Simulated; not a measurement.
# Calculated records

```cif
data_srb4au3
_symmetry_space_group_name_H-M 'P4/mmm'
_symmetry_Int_Tables_number 123
_cell_length_a 4.3029
_cell_length_b 4.3029
_cell_length_c 6.4666
_cell_angle_alpha 90.000
_cell_angle_beta 90.000
_cell_angle_gamma 90.000
_cell_volume 119.73
loop_
_atom_site_label
_atom_site_type_symbol
_atom_site_symmetry_multiplicity
_atom_site_Wyckoff_symbol
_atom_site_fract_x
_atom_site_fract_y
_atom_site_fract_z
_atom_site_occupancy
Au1 Au 1 a 0.00000 0.00000 0.00000 1
Au2 Au 2 h 0.50000 0.50000 0.74890 1
Sr1 Sr 1 b 0.00000 0.00000 0.50000 1
B1 B 4 i 0.50000 0.00000 0.86554 1
_calc_subject 'SrB4Au3: relaxing a made-up structure'
_calc_method 'DFT, PBE, plane-wave PAW, files of the set soft_1, scalar-relativistic, no spin, cell and ions relaxed at zero pressure; PAW set soft_1 (and 1 further level or step)'
_calc_program 'unnamed code'
_calc_settings_of_one_run 'cutoff 420 eV, 7×7×4 k-mesh, Fermi-Dirac occupations, smearing width 0.05 eV, PAW set soft 1'
_calc_cost '2 runs, 50 s in all on 4 threads of Arm Neoverse V1, shared host (the runs of this entry)'
_calc_notes 'Bands cross the Fermi level, so it is a metal or semimetal at this level. The electron count is odd, which forces that without spin polarisation or a larger cell. Spin-orbit coupling is left out, which can matter for elements this heavy.'
_calc_space_group_relaxed 'P4/mmm'
_calc_conventional_cell 'a = 4.303, b = 4.303, c = 6.467 Å; α = 90.0°, β = 90.0°, γ = 90.0°'
_calc_volume_per_atom '14.97 Å³ (guess 14.82)'
```

[Logs are printed without paths, hosts, clocks, repeated set-up lines and the standing remarks that a program may print on its own settings, such as how far it seeks lower states.]

[Hosts, paths, dates, database ids (printed as entryN), source tags and the programs' standing remarks are cut or masked in the printed files.]
